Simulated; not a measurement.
# A vacancy of Ga at several sites of generalised stacking fault on (111) (glide set) of a GaP-AlP solid solution (72 atoms): runs compared

At which site of generalised stacking fault on (111) (glide set) of a GaP-AlP solid solution (72 atoms) does a vacancy of Ga cost least, and what about the site decides it?

Computed with an electronic-structure code: Kohn-Sham DFT, PBE, PAW (set soft_1), plane waves.

### 1. The cell as built

The cell holds 72 atoms: 18 Al, 36 P and 18 Ga. Cell: a = 6.683 Å, b = 11.576 Å, c = 19.305 Å, α = 90.0°, β = 81.7°, γ = 90.0°. It derives from GaP and AlP. Zinc-blende GaP lattice (a = 5.4569 Å, the value set for the mixture), cell with z along [111], 1 x 3 x 2 periods; the third cell vector is tilted by 0.417 of 1/2[11-2] and lengthened by 0.2 Å, so the cell holds one fault (glide set); displaced by a Gaussian of 0.01 Å; 18 of 36 Ga sites given to Al at random (lattice constant by Vegard's rule between GaP and AlP).

### 2. The reference run

The reference is a single point at the end of the relaxation.

Every defect cell starts from the geometry of this run and is relaxed in the fixed cell.

Its input, with most atom lines left out:

```yaml
crystal:
  lattice:
    - [6.68331, 0.0, 0.0]
    - [0.0, 11.57583, 0.0]
    - [2.78473, 0.0, 19.10326]
  atoms:
    - { symbol: Al, position: [0.45435, 0.16651, 0.0156] }
    - { symbol: P, position: [0.41248, 0.16681, 0.1403] }
    - { symbol: Ga, position: [0.72868, 0.16685, 0.18312] }
    - { symbol: P, position: [0.68927, 0.16662, 0.30752] }
    - { symbol: Ga, position: [0.95431, 0.99964, 0.01635] }
    - { symbol: P, position: [0.9121, 2.0e-05, 0.14096] }
    - { symbol: Al, position: [0.22951, 0.00069, 0.1826] }
    [... atom lines 8 to 72 left out ...]
kpoints:
  mp_grid: { grid: [2, 1, 1] }
hamiltonian:
  xc: pbe
  pseudopotentials: { kind: paw, paw: { folder: soft_1 } }
scf:
  occupations: { method: gaussian, width: 0.05 }
output:
  forces: true
  stress: true
  populations: true
  dos:
    method: { smearing: { sigma: 0.1 } }
    de: 0.1
    projected: { site_lists: { Al: [Al], Ga: [Ga], P: [P] } }
  eigenvalues: true
  write_density: true
  write_potential: true
  volumetric_format: npy
```

| Item | Value |
| --- | --- |
| free energy per atom | -1458.4559 eV/atom |
| r.m.s. force component | 0.00854 eV/Å |
| pressure | 1.559 GPa |

Filled and empty levels are parted by 1.66 eV on the run's k-points; the mesh holds the band edges only if they fold onto it, so the gap at this level can be narrower or closed, while semilocal functionals tend to narrow gaps against experiment.

### 3. The runs

Each row is one run, on 4 threads of Arm Neoverse V2, shared host. The free energy is the program's total, comparable only between runs with the same functional, potentials and atoms.

```
                                 run  atoms    outcome  ionic steps, all passes  free energy (eV)  time  host memory (GiB)
           Single point at the start     72  converged                        -       -104998.391  20 s                4.3
                          Relaxation     72  converged                        5       -105008.825  67 s                4.4
Single point at the relaxed geometry     72  converged                        -       -105008.825  37 s                4.3
            Vacancy of Ga, site Ga69     71  converged                        4       -101221.742  91 s                4.2
            Vacancy of Ga, site Ga65     71  converged                        3       -101221.624  66 s                4.2
            Vacancy of Ga, site Ga31     71  converged                        4       -101221.772  92 s                4.2
            Vacancy of Ga, site Ga17     71  converged                        3       -101221.684  64 s                4.2
```

The surroundings of site Ga31, the cheapest one, after relaxation: 10 atoms, nearest first, with positions taken from that point. Atoms keep their numbers of the cell before the removal, where the removed atom was number 31.

```
atom      x      y      z  distance (Å)  bonds
 P62   1.04  -1.77  -0.75          2.19      3
 P32   0.12  -0.01   2.19          2.19      3
 P26   1.06   1.80  -0.77          2.23      3
 P30  -2.10   0.00  -0.79          2.24      3
 Ga5  -2.03   0.00   3.13          3.74      4
Ga67  -0.01  -3.77   0.02          3.77      4
Ga61   1.00  -1.90  -3.12          3.79      4
Ga53   0.00   3.79   0.01          3.79      4
Al25   1.00   1.92  -3.14          3.81      4
Al71   3.34  -1.84  -0.01          3.81      4
```

The column of bonds counts only the pairs P-Al within 2.77 Å, P-Ga within 2.83 Å; other neighbours, such as metal atoms beside each other in a compound, aren't counted, and periodic images can show an atom twice.

### 4. The sites compared

All these cells hold the same atoms, so their energies can be compared with no chemical potential.

```
site  neighbours  mean distance (Å)  atoms within 6 Å  energy over the best site (eV)  before relaxation (eV)  gain on relaxing (eV)
Ga31          P4               2.38                43                            0.00                    0.00                   0.20
Ga69          P4               2.37                43                            0.03                    0.07                   0.24
Ga17          P4               2.37                46                            0.09                    0.11                   0.22
Ga65          P4               2.37                44                            0.15                    0.18                   0.22
```

Neighbours are those of the relaxed host within 2.77 Å (P-Ga); other pairs aren't counted.

### 5. Findings

The cheapest site is Ga31 (4 neighbours, P4); the dearest, Ga65 (4 neighbours, P4), costs 0.15 eV more. Over 4 sites the energy shows no clear trend with the mean distance to neighbours. Sites with the same first shell differ by up to 0.15 eV, from their geometry, farther neighbours or both. Relaxation gains 0.20 to 0.24 eV and leaves the best site the same.

Caveats: Defects are neutral and interact with their images. Only 4 of the 18 Ga sites were tried; unless symmetry makes the others alike to these, a cheaper one may exist. The change leaves an odd electron count, and these runs have no spin polarisation. The stress is far from hydrostatic: its diagonal is 0.9, 3.4, 0.4 GPa, compression counted positive. Atoms were free to move along the slip, so the relaxation can undo part or all of it. The host structure and its lattice constant were typed by rule, without a check against the phase diagram. The pressure of 1.6 GPa means that a free cell would grow at this level.

The DFT runs together took 7.3 min of wall time.

[Logs are printed without paths, hosts, clocks, repeated set-up lines and the standing remarks that a program may print on its own settings, such as how far it seeks lower states.]

[Hosts, paths, dates, database ids (printed as entryN), source tags and the programs' standing remarks are cut or masked in the printed files.]
